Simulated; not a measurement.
# A defect in a wire: (4,0) BN nanotube, vacancy of one N, part 2 of 2

Aim: how much does this defect scatter, and at which energies?

DFT PBE, plane waves, PAW; relaxation of a wire's period (the session's first sound run).

So far. Step 3 (Bands of the perfect wire): At the computed energy nearest the Fermi level there are 0 channels a spin, and the thermal average gives 1.4e-15 G₀; the gap is 1.83 eV. Step 4 (Relaxation of the scattering region): The largest force component on a free atom ends at 0.017 eV/Å, under the limit of 0.06. 

### 5. Transmission between the leads

This step: DFT PBE, plane waves, PAW; transmission of a junction in a wire.

The cell is now read as a scatterer between two semi-infinite leads, named by two sites one period apart. The scattering states in its self-consistent potential are matched to the leads' states at each energy. One point across is taken, as for a wire in vacuum.

Input file input.yaml:

```yaml
crystal:
  lattice:
    - [9.998, 0.0, 0.0]
    - [0.0, 9.998, 0.0]
    - [0.0, 0.0, 29.8696221793]
  atoms:
    - { symbol: B, position: [0.337208561, 0.499985377, 0.999866519] }
    - { symbol: B, position: [0.499985377, 0.662762193, 0.999866519] }
    - { symbol: B, position: [0.499985377, 0.337208561, 0.999866519] }
    - { symbol: B, position: [0.662762193, 0.499985377, 0.999866519] }
    - { symbol: "N", position: [0.32158318, 0.499985377, 0.047749855] }
    - { symbol: "N", position: [0.499985377, 0.678387574, 0.047749855] }
    - { symbol: "N", position: [0.499985377, 0.32158318, 0.047749855] }
    - { symbol: "N", position: [0.678387574, 0.499985377, 0.047749855] }
    - { symbol: B, position: [0.384873307, 0.615097447, 0.071300551] }
    - { symbol: B, position: [0.384873307, 0.384873307, 0.071300551] }
    - { symbol: B, position: [0.615097447, 0.615097447, 0.071300551] }
    - { symbol: B, position: [0.615097447, 0.384873307, 0.071300551] }
    - { symbol: "N", position: [0.37382429, 0.626146464, 0.119178313] }
    - { symbol: "N", position: [0.37382429, 0.37382429, 0.119178313] }
    - { symbol: "N", position: [0.626146464, 0.626146464, 0.119178313] }
    - { symbol: "N", position: [0.626146464, 0.37382429, 0.119178313] }
    - { symbol: B, position: [0.337208561, 0.499985377, 0.142723662] }
    - { symbol: B, position: [0.499985377, 0.662762193, 0.142723662] }
    - { symbol: B, position: [0.499985377, 0.337208561, 0.142723662] }
    - { symbol: B, position: [0.662762193, 0.499985377, 0.142723662] }
    - { symbol: "N", position: [0.32158318, 0.499985377, 0.190606998] }
    - { symbol: "N", position: [0.499985377, 0.678387574, 0.190606998] }
    - { symbol: "N", position: [0.499985377, 0.32158318, 0.190606998] }
    - { symbol: "N", position: [0.678387574, 0.499985377, 0.190606998] }
    - { symbol: B, position: [0.384873307, 0.615097447, 0.214157694] }
    - { symbol: B, position: [0.384873307, 0.384873307, 0.214157694] }
    - { symbol: B, position: [0.615097447, 0.615097447, 0.214157694] }
    - { symbol: B, position: [0.615097447, 0.384873307, 0.214157694] }
    - { symbol: "N", position: [0.37382429, 0.626146464, 0.262035455] }
    - { symbol: "N", position: [0.37382429, 0.37382429, 0.262035455] }
    - { symbol: "N", position: [0.626146464, 0.626146464, 0.262035455] }
    - { symbol: "N", position: [0.626146464, 0.37382429, 0.262035455] }
    - { symbol: B, position: [0.3377771586, 0.4998911205, 0.2857989389] }
    - { symbol: B, position: [0.5000341593, 0.6621542931, 0.2858110245] }
    - { symbol: B, position: [0.4999806273, 0.3370069388, 0.2854538737] }
    - { symbol: B, position: [0.6629225919, 0.5000030633, 0.2854666367] }
    - { symbol: "N", position: [0.3226204218, 0.4994621539, 0.3339748775] }
    - { symbol: "N", position: [0.5002843317, 0.6772351024, 0.3339972934] }
    - { symbol: "N", position: [0.5005358303, 0.3206765346, 0.3333004794] }
    - { symbol: "N", position: [0.6791706438, 0.4994631385, 0.3333240345] }
    - { symbol: B, position: [0.3859112802, 0.6138169203, 0.3577887763] }
    - { symbol: B, position: [0.3868830151, 0.3845619916, 0.3573162277] }
    - { symbol: B, position: [0.6151404492, 0.6130313187, 0.3573583557] }
    - { symbol: B, position: [0.6168985402, 0.3830262519, 0.3563903968] }
    - { symbol: "N", position: [0.3747698755, 0.6247517501, 0.406163884] }
    - { symbol: "N", position: [0.3778780888, 0.3729382496, 0.4054763122] }
    - { symbol: "N", position: [0.6265948515, 0.6219894773, 0.4055307765] }
    - { symbol: "N", position: [0.6305932135, 0.3693022533, 0.4039909105] }
    - { symbol: B, position: [0.3413720536, 0.4977853952, 0.4293680757] }
    - { symbol: B, position: [0.5016119908, 0.6581099732, 0.4294284841] }
    - { symbol: B, position: [0.5053939601, 0.3332525052, 0.4279385553] }
    - { symbol: B, position: [0.6665161863, 0.4945101364, 0.4279598026] }
    - { symbol: "N", position: [0.3271739055, 0.4944552377, 0.4782088753] }
    - { symbol: "N", position: [0.5047309517, 0.6719726614, 0.4782958568] }
    - { symbol: "N", position: [0.5080165624, 0.3141405445, 0.4756623726] }
    - { symbol: "N", position: [0.6857099011, 0.4918969619, 0.4756759271] }
    - { symbol: B, position: [0.3994195937, 0.5996196856, 0.5013718198] }
    - { symbol: B, position: [0.3970639842, 0.3786173513, 0.4996557541] }
    - { symbol: B, position: [0.6209992568, 0.60270546, 0.4996871185] }
    - { symbol: B, position: [0.6243882328, 0.3755094371, 0.499813696] }
    - { symbol: "N", position: [0.390383942, 0.3725043322, 0.5472619475] }
    - { symbol: "N", position: [0.6276096178, 0.6097152861, 0.5472818684] }
    - { symbol: "N", position: [0.6402725858, 0.3597254857, 0.5477739093] }
    - { symbol: B, position: [0.3666616594, 0.4977455089, 0.5705113456] }
    - { symbol: B, position: [0.5028447366, 0.6335206728, 0.5707086447] }
    - { symbol: B, position: [0.5133638109, 0.3307077558, 0.5719428796] }
    - { symbol: B, position: [0.6693085151, 0.4865945439, 0.5719457955] }
    - { symbol: "N", position: [0.3274353511, 0.4990614839, 0.6170335123] }
    - { symbol: "N", position: [0.5012926891, 0.6731257299, 0.6171431119] }
    - { symbol: "N", position: [0.5053565703, 0.3168452537, 0.6197386651] }
    - { symbol: "N", position: [0.6831323285, 0.4946427908, 0.6197478867] }
    - { symbol: B, position: [0.3882413712, 0.6120040443, 0.6423663334] }
    - { symbol: B, position: [0.3895581339, 0.3838111637, 0.6420152862] }
    - { symbol: B, position: [0.616411087, 0.6105514339, 0.6420617816] }
    - { symbol: B, position: [0.6186024176, 0.3813573162, 0.643828192] }
    - { symbol: "N", position: [0.3739241519, 0.6260906364, 0.690118626] }
    - { symbol: "N", position: [0.374933717, 0.3746942021, 0.6900231599] }
    - { symbol: "N", position: [0.6253837334, 0.6250670447, 0.6900563229] }
    - { symbol: "N", position: [0.6277047664, 0.3722718317, 0.6914332382] }
    - { symbol: B, position: [0.337208561, 0.499985377, 0.714152234] }
    - { symbol: B, position: [0.499985377, 0.662762193, 0.714152234] }
    - { symbol: B, position: [0.499985377, 0.337208561, 0.714152234] }
    - { symbol: B, position: [0.662762193, 0.499985377, 0.714152234] }
    - { symbol: "N", position: [0.32158318, 0.499985377, 0.762035569] }
    - { symbol: "N", position: [0.499985377, 0.678387574, 0.762035569] }
    - { symbol: "N", position: [0.499985377, 0.32158318, 0.762035569] }
    - { symbol: "N", position: [0.678387574, 0.499985377, 0.762035569] }
    - { symbol: B, position: [0.384873307, 0.615097447, 0.785586265] }
    - { symbol: B, position: [0.384873307, 0.384873307, 0.785586265] }
    - { symbol: B, position: [0.615097447, 0.615097447, 0.785586265] }
    - { symbol: B, position: [0.615097447, 0.384873307, 0.785586265] }
    - { symbol: "N", position: [0.37382429, 0.626146464, 0.833464027] }
    - { symbol: "N", position: [0.37382429, 0.37382429, 0.833464027] }
    - { symbol: "N", position: [0.626146464, 0.626146464, 0.833464027] }
    - { symbol: "N", position: [0.626146464, 0.37382429, 0.833464027] }
    - { symbol: B, position: [0.337208561, 0.499985377, 0.857009377] }
    - { symbol: B, position: [0.499985377, 0.662762193, 0.857009377] }
    - { symbol: B, position: [0.499985377, 0.337208561, 0.857009377] }
    - { symbol: B, position: [0.662762193, 0.499985377, 0.857009377] }
    - { symbol: "N", position: [0.32158318, 0.499985377, 0.904892712] }
    - { symbol: "N", position: [0.499985377, 0.678387574, 0.904892712] }
    - { symbol: "N", position: [0.499985377, 0.32158318, 0.904892712] }
    - { symbol: "N", position: [0.678387574, 0.499985377, 0.904892712] }
    - { symbol: B, position: [0.384873307, 0.615097447, 0.928443408] }
    - { symbol: B, position: [0.384873307, 0.384873307, 0.928443408] }
    - { symbol: B, position: [0.615097447, 0.615097447, 0.928443408] }
    - { symbol: B, position: [0.615097447, 0.384873307, 0.928443408] }
    - { symbol: "N", position: [0.37382429, 0.626146464, 0.97632117] }
    - { symbol: "N", position: [0.37382429, 0.37382429, 0.97632117] }
    - { symbol: "N", position: [0.626146464, 0.626146464, 0.97632117] }
    - { symbol: "N", position: [0.626146464, 0.37382429, 0.97632117] }
kpoints:
  mp_grid: { grid: [1, 1, 3] }
scf:
  occupations: { method: fermi_dirac, width: 0.05 }
hamiltonian:
  xc: pbe
output:
  transmission:
    e_range: [-1.26, 1.26]
    de: 0.035
    kmesh: [1, 1]
    reduced_basis: true
    leads: [[95, 0]]
  dos: { projected: true, e_range: [-4, 3] }
  write_potential: true
  write_density: true
  volumetric_format: npy
  elf: true
basis:
  ecutwfc: "350 eV"
```

Run with:

```sh
dft run input.yaml --threads 4 --pin off --max-ram 16384MiB --backend cpu --events-out ev --progress --plain --runs-dir out
```

The job ended after 23 min (4 threads of Arm Neoverse V2, shared host; peak memory 6.4 GiB).

Numbers from this step:

- energy at zero smearing: -29925.3401 eV
- transmission at the energy nearest the Fermi level, one spin: 0
- step of the lead's Hamiltonian: 34.3 meV
- slowest decay in the lead at the energy nearest the Fermi level: 0.2492 Å⁻¹
- conductance of the junction: 1.01e-7 G₀

Table of transmission, one spin by energy, zero at the Fermi level:

| energy (eV) | transmission, one spin |
| --- | --- |
| -1.190 | 0 |
| -1.085 | 0 |
| -1.015 | 0 |
| -0.910 | 0 |
| -0.805 | 0 |
| -0.700 | 0 |
| -0.595 | 0 |
| -0.490 | 0 |
| -0.385 | 0 |
| -0.315 | 0 |
| -0.210 | 0 |
| -0.105 | 0 |
| 0.000 | 0 |
| 0.105 | 0 |
| 0.210 | 0 |
| 0.315 | 0 |
| 0.385 | 0 |
| 0.490 | 0.464 |
| 0.595 | 0.578 |
| 0.700 | 0.650 |
| 0.805 | 0.668 |
| 0.910 | 0.645 |
| 1.015 | 0.596 |
| 1.085 | 0.554 |
| 1.190 | 0.482 |

Open channels of the lead, one spin against energy, zero at the Fermi level:

| energy (eV) | open channels of the lead, one spin |
| --- | --- |
| -1.26 | 0 |
| -1.19 | 0 |
| -1.08 | 0 |
| -1.01 | 0 |
| -0.91 | 0 |
| -0.84 | 0 |
| -0.73 | 0 |
| -0.67 | 0 |
| -0.56 | 0 |
| -0.49 | 0 |
| -0.39 | 0 |
| -0.32 | 0 |
| -0.21 | 0 |
| -0.14 | 0 |
| -0.04 | 0 |
| 0.00 | 0 |
| 0.04 | 0 |
| 0.14 | 0 |
| 0.21 | 0 |
| 0.32 | 0 |
| 0.39 | 0 |
| 0.49 | 1 |
| 0.56 | 1 |
| 0.67 | 1 |
| 0.73 | 1 |
| 0.84 | 1 |
| 0.91 | 1 |
| 1.01 | 1 |
| 1.08 | 1 |
| 1.19 | 1 |
| 1.26 | 1 |

Projected DOS an atom over height of the atomic layer and energy from the Fermi level.  broadened by a Gaussian of 0.15 eV, since few k-points sample the long cell.

Ten even steps from '_' (0.00 states/eV) to '@' (1.23 states/eV), each cell a mean:
```
__________________________..__________..________________
__________________________..__________..________________
__..__..______________..______________..__..__..________
__..__..__..__..__..__..__________________..__..__..__..
__..__..__..__..__..______________________________..__..
__________________________..__::__..____________________
__________________________..__..________________________
________________________________________________________
________________________________________________________
________________________________________________________
________________________________________..__..__..______
**__**__++__++__--__::______..__==__**__##__##__##__##__
@@__@@..@@..@@..@@..@@__--__**..@@__%%__%%__%%__@@__@@__
--__--__==__++__++__**..%%__**__--__--__--__--__--__--__
::__..__..__::__--__::__++__::__::__::__..__..__..__::__
..__::__..__..__::__::__::__::__::__::__..__::__::__..__
--__--__--__::__::__::__::__--..::__::__--__--__--__--__
--..==..==..==..--..--__::..==..--__--..==..==..==..--..
##::##::**::**..**::++..--..++..++..**::##::##::##::%%::
##::##::##::##::%%::##::**::**::##::##::**::**::##::**::
::__--__--__--..--..++::##::++..==..--__::__--__::__::__
..__..__::__::__..__--__--..::..::__::__::__::__..__..__
```
Columns: height of the atomic layer (Å) from 1.43 to 29.9 (not evenly spaced); rows upwards: energy from the Fermi level (eV) from -3.98 to 1.47.

ELF in the ca plane at fractional y = 0.369, with atoms of B and N within 0.2 Å of it. It is the smooth field of the valence electrons, not physical close to the nuclei.

Ten even steps from '0' (0.00) to '9' (0.90), each cell a mean:
```
00000000000000000000000000000000000000000000
00000000000000000000000000000000000000000000
00000000000000000000000000000000000000000000
00000000000000000000000000000000000000000000
00011100012100011100012100011000122000111000
20013211245410023211245310023111355300133212
41025433578730035424688730145334788610256435
61025437888851035347888840145358878730255258
61023118943751023029834740132049725730142059
62146417965851146328856841256238857731365248
54678954579844679844679744689744678635788633
16987851124217977841134128978731133138878620
25888852257526888842357437888832467536789634
62368735878952468636879842478537878832366249
61024118943751134128834740133039825730132059
71024228966851034138856840034149857840145258
61025535789851035436789840145436789730156435
30024322467620024322467520134312467510134211
10012200123200012100133200012100123200012100
00001000001000001000001000011000000000000000
00000000000000000000000000000000000000000000
00000000000000000000000000000000000000000000
00000000000000000000000000000000000000000000
00000000000000000000000000000000000000000000
```
Columns run along c (16.0 Å, from fractional 0.00 to 0.54 of the cell), rows up along a (10.0 Å). Atoms in or near the plane, at fractional coordinates: B at (0.07, 0.38), B at (0.07, 0.62), N at (0.12, 0.37), N at (0.12, 0.63), B at (0.21, 0.38), B at (0.21, 0.62), N at (0.26, 0.37), N at (0.26, 0.63), B at (0.36, 0.39), B at (0.36, 0.62), N at (0.41, 0.38), N at (0.40, 0.63), B at (0.50, 0.40), B at (0.50, 0.62).

Valence density in the ca plane at fractional y = 0.369, with atoms of B and N within 0.2 Å of it. It is the smooth field of the valence electrons, not physical close to the nuclei.

Ten even steps from '0' (0.0 e/Å³) to '9' (3.6 e/Å³), each cell a mean:
```
00000000000000000000000000000000000000000000
00000000000000000000000000000000000000000000
00000000000000000000000000000000000000000000
00000000000000000000000000000000000000000000
00000000000000000000000000000000000000000000
00000000000000000000000000000000000000000000
00000011000000000011000000000111000000001121
00011354200000111354100001112564100011123674
01113798410001124898300011125997200011135996
12223587310012123687310112124685200122123564
34211133211233211233211233211233211233111122
65310012112465210012112464200011122453100011
45310112212354210122212354210122112343111232
23212355310123212455210123212465200122124785
11113798410011124898300011124897200011136996
01112587300001113686200001113685100011113563
00000122100000001222100000001121000000000110
00000000000000000000000000000000000000000000
00000000000000000000000000000000000000000000
00000000000000000000000000000000000000000000
00000000000000000000000000000000000000000000
00000000000000000000000000000000000000000000
00000000000000000000000000000000000000000000
00000000000000000000000000000000000000000000
```
Columns run along c (16.0 Å, from fractional 0.04 to 0.58 of the cell), rows up along a (10.0 Å). Atoms in or near the plane, at fractional coordinates: B at (0.07, 0.38), B at (0.07, 0.62), N at (0.12, 0.37), N at (0.12, 0.63), B at (0.21, 0.38), B at (0.21, 0.62), N at (0.26, 0.37), N at (0.26, 0.63), B at (0.36, 0.39), B at (0.36, 0.62), N at (0.41, 0.38), N at (0.40, 0.63), B at (0.50, 0.40), B at (0.50, 0.62) and more.

Electrostatic potential energy in the ca plane at fractional y = 0.369, with atoms of B and N within 0.2 Å of it. With pseudopotentials it is smooth inside the atoms' cores, unlike the true potential.

Ten even steps from '0' (-57 eV) to '9' (4 eV), each cell a mean:
```
99999999999999999999999999999999999999999999
99999999999999999999999999999999999999999999
99999999999999999999999999999999999999999999
99999999999999999999999999999999999999999999
99999999999999999999999999999999999999999999
99999999999999999999999999999999999999999999
99999999999999999999899999999998899889999998
54799998667744899987568535899985467325899975
00389985114400599972025101799861034003899850
21489985115511689973026313789872147435889851
76557876568876568866578875568766688875478766
86214743689985126634789973147546889872157447
87326754688986237755788875358766688875578657
54578886336744678885247634788872146215889852
00389984004400589982015201699861034003899840
21489986336511699985247413899985467436999863
87899998888877999998889878999998899999999988
99999999999999999999999999999999999999999999
99999999999999999999999999999999999999999999
99999999999999999999999999999999999999999999
99999999999999999999999999999999999999999999
99999999999999999999999999999999999999999999
99999999999999999999999999999999999999999999
99999999999999999999999999999999999999999999
```
Columns run along c (16.0 Å, from fractional 0.11 to 0.65 of the cell; values clipped at the 3rd and 97th percentile), rows up along a (10.0 Å). Atoms in or near the plane, at fractional coordinates: N at (0.12, 0.37), N at (0.12, 0.63), B at (0.21, 0.38), B at (0.21, 0.62), N at (0.26, 0.37), N at (0.26, 0.63), B at (0.36, 0.39), B at (0.36, 0.62), N at (0.41, 0.38), N at (0.40, 0.63), B at (0.50, 0.40), B at (0.50, 0.62), N at (0.55, 0.39), N at (0.55, 0.64) and more.

The conductance is 1.0e-7 G₀, with 0 channels a spin open in the lead. The lead's Hamiltonian steps by 34.3 meV, which the program calls too much for a lead. The largest term of the program's error estimate is 180 %, from the steps of its leads' Hamiltonians or their offsets.

### 6. What came out

```json
{
 "conductance of the perfect wire": "1.4e-15 G₀",
 "conductance, vacancy of one N": "1.0e-7 G₀ (one error term of 180 %, so a rough value at best)"
}
```

**Reading.** Summed over the computed window, 56 % of the lead's open channels pass the defect. The undoped leads have a gap, so the conductance at their level is exponentially small; the transmission in the bands is what a gate or doping would reach. Transport is coherent and elastic here: the atoms are frozen, so scattering by vibrations plays no part. In 1 run the program finds the step of the lead's Hamiltonian too large, so longer leads may change the transmission. One term of the program's error estimate for a conductance, of a junction or of the perfect wire, reaches 180 % in this session. A cutoff under the files' recommended one was taken to save time; its effect on T(E) was not tested here. A cell with an odd number of electrons ran without spin; a level of the scatterer near the Fermi level could split if spin were allowed.

[Logs are printed without paths, hosts, clocks, repeated set-up lines and the standing remarks that a program may print on its own settings, such as how far it seeks lower states.]

[Hosts, paths, dates, database ids (printed as entryN), source tags and the programs' standing remarks are cut or masked in the printed files.]
